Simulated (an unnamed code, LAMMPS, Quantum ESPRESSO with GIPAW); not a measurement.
# Al4B6Ca2Na4O19: predicting 27Al, 11B and 23Na parameters site by site

The model is an aluminoborate glass of 35 atoms, Al4B6Ca2Na4O19, relaxed by DFT.

```xyz
35
Lattice="7.3847 0.0000 0.0000 0.0000 7.3847 0.0000 0.0000 0.0000 7.3847" Properties=species:S:1:pos:R:3 pbc="T T T"
Al    4.6452    2.9401    5.2173
Al    1.9387    0.5382    1.4124
Al    1.7587    4.0241    5.8354
Al    4.0593    1.9588    0.1662
B     1.9536    7.1702    4.0957
B     2.1149    2.4095    3.4902
B     4.4525    6.4906    3.5092
B     4.8631    2.7056    2.8667
B     6.5212    4.6467    6.3292
B     0.9009    6.4271    6.6276
Ca    6.9466    1.0241    4.9571
Ca    2.4964    4.7316    1.9424
Na    7.1058    2.3595    0.7312
Na    4.0501    6.4549    6.3801
Na    5.8347    6.8582    1.3450
Na    6.8624    5.1015    3.7095
O     5.6285    7.1700    3.6664
O     3.6854    2.5529    3.6414
O     7.4455    3.6045    6.2634
O     3.3391    6.8008    4.3378
O     5.2663    4.5280    5.8072
O     6.8652    5.8733    6.8698
O     1.9292    5.4229    7.0098
O     1.5360    6.7490    2.6986
O     5.9137    2.8474    3.7372
O     5.2810    1.6630    6.3148
O     3.5722    0.4202    0.7937
O     3.1235    3.0142    6.4152
O     4.4136    5.4637    2.5955
O     4.9151    2.7616    1.5104
O     0.8705    0.3125    0.0028
O     1.7102    1.2640    4.2571
O     1.6734    3.7198    4.0381
O     0.9858    6.5421    5.1093
O     1.7936    2.2659    2.0333
```

Atoms are numbered through the whole cell, in this order.

| atom | surroundings | further | mean bond (Å) | bridge angle (°) |
| --- | --- | --- | --- | --- |
| Al1 | Al[5] | next 2 Al, 3 B (an anion bridges three) (a shared edge) | 1.876 | 101 |
| Al2 | Al[4] | next 1 Al, 3 B | 1.791 | 114 |
| Al3 | Al[4] | next 2 Al, 3 B (an anion bridges three) | 1.813 | 115 |
| Al4 | Al[4] | next 3 Al, 1 B (an anion bridges three) (a shared edge) | 1.772 | 113 |
| B5 | B[4] | next 1 Al, 3 B | 1.504 | 130 |
| B6 | B[4] | next 3 Al, 2 B (an anion bridges three) | 1.502 | 122 |
| B7 | B[3] | next 1 B | 1.388 | 135 |
| B8 | B[3] | next 2 Al, 1 B (an anion bridges three) (a shared edge) | 1.383 | 112 |
| B9 | B[3] | next 2 Al, 1 B | 1.381 | 119 |
| B10 | B[4] | next 2 Al, 2 B | 1.509 | 121 |
| Na13 | Na[5] | - | 2.436 | - |
| Na14 | Na[6] | - | 2.511 | - |
| Na15 | Na[5] | - | 2.490 | - |
| Na16 | Na[7] | - | 2.602 | - |

Q: Estimate the NMR parameters of these atoms (PBE; GIPAW shieldings, PAW field gradients).

Shifts follow from reference lines fitted to measured solids with this functional and these files. 27Al: δ = (560.1 − σ) / 0.902, zero at aqueous Al3+, fitted to 7 measured sites in Al2O3, Al2PO4(OH)3, Al2SiO5, AlOOH, AlPO4 and Na2Al2B2O7, with a scatter of 4.1 ppm (standard error over the points kept); 11B: δ = (94.1 − σ) / 0.982, zero at BF3·OEt2, fitted to 4 measured sites in BN, Ca(BH4)2, CaB2Si2O8 and Na2Al2B2O7, with a scatter of 0.18 ppm (standard error over the points kept); 23Na: δ = (557.0 − σ) / 1.351, zero at aqueous Na+, fitted to 4 measured sites in Na2S, NaCl, NaF and NaOH, with a scatter of 2.5 ppm (standard error over the points kept). Those crystals were relaxed in atoms and cell by the unnamed code on the PAW set used for this model (soft_2). The σ that goes into the lines is σ_iso plus the shape term of a spherical sample, 7.7 ppm here. No line is used for 43Ca: fewer than four measured compounds were at hand. NaBH4 (an ordered model of a disordered phase, 8 ppm off the line) was left out of the boron fit. Of the shifts, some of 27Al (fitted from 12.6 to 70.3 ppm) and some of 23Na (fitted from 7.17 to 49.8 ppm) lie beyond the fitted range, where the error can exceed the scatter.

σ_iso is given with the printed shape term taken off. C_Q is for 27Al, 11B and 23Na.

| atom | σ_iso (ppm) | span (ppm) | δ_iso (ppm) | C_Q (MHz) | η_Q |
| --- | --- | --- | --- | --- | --- |
| Al1 | 503.4 | 90.5 | 54.3 | 4.35 | 0.52 |
| Al2 | 471.5 | 34.7 | 89.7 | 5.43 | 0.96 |
| Al3 | 488.0 | 33.7 | 71.4 | 13.46 | 0.35 |
| Al4 | 478.4 | 58.3 | 82.0 | -9.22 | 0.54 |
| B5 | 85.8 | 7.7 | 0.6 | -0.28 | 0.69 |
| B6 | 84.1 | 15.6 | 2.3 | 1.08 | 0.42 |
| B7 | 66.6 | 33.7 | 20.2 | 2.49 | 0.39 |
| B8 | 69.6 | 40.6 | 17.1 | 2.40 | 0.47 |
| B9 | 66.1 | 12.6 | 20.7 | 2.54 | 0.16 |
| B10 | 83.1 | 12.9 | 3.3 | -0.52 | 0.62 |
| Na13 | 534.9 | 27.7 | 10.6 | 2.79 | 0.29 |
| Na14 | 529.8 | 39.2 | 14.4 | -3.42 | 0.60 |
| Na15 | 538.9 | 41.6 | 7.7 | -4.87 | 0.27 |
| Na16 | 547.3 | 21.2 | 1.5 | 4.77 | 0.44 |

Higher coordination shields Al: the mean shift drops by 27 ppm for each further neighbour, judged on single atoms in some classes. Higher coordination shields B: the mean shift drops by 17 ppm for each further neighbour. Planar BO3 has the far larger coupling (P_Q 2.5 against 0.7 MHz), which broadens its line and pulls it towards the narrow BO4 line, the more so the weaker the magnet. The shares of structural units belong to this one small cell, cooled at 20 K/ps, and are not those of a real glass; strain and the lack of motion tend to raise C_Q of tetrahedral and modifier sites. The cell's shape was held, which leaves principal stresses that differ by up to 5.6 GPa. In tests on four oxide crystals this set-up gave field gradients 4 to 9 % above those of a second PAW code at oxygen, and 6 % below at Al in corundum. The response used a single k-point, (¼, ¼, ¼). In tests on three oxide cells of about 25 atoms that left errors of 1 to 3.5 ppm on Si and Al, under 1 ppm on B, Li and H and 5 to 12 ppm on O (r.m.s., against a shifted 2×2×2 mesh); other nuclei were not tested. Spans missed by up to 10 ppm on Si and Al and by tens of ppm on O, so none are given for anions.

Wall times in the study that this comes from, which may hold more runs than are used here (Na4Ca2Al4B6O19, 35 atoms), on shared hosts:

| program | run | level | k-mesh | cutoff | hardware | wall time |
| --- | --- | --- | --- | --- | --- | --- |
| unnamed code | cell relaxation | PBE | 1×1×1 | 420 eV | 4 threads of AMD EPYC 7R43 (Zen 3) | 59 s |
| unnamed code | SCF and fields at the nuclei | PBE | 2×2×2 | 420 eV | 2 threads of Intel Xeon at 2.30GHz | 17 s |

Each time is that of one step. Some steps read the files of earlier runs, which need not all be listed here.

[Logs are printed without paths, hosts, clocks, repeated set-up lines and the standing remarks that a program may print on its own settings, such as how far it seeks lower states.]

[Hosts, paths, dates, database ids (printed as entryN), source tags and the programs' standing remarks are cut or masked in the printed files.]

[Where a shifted k mesh is named, it is that of the shielding runs; field gradients and relaxations by the unnamed code can have run on the unshifted mesh.]

[This study's Quantum ESPRESSO runs used a patched development version (8.0dev).]
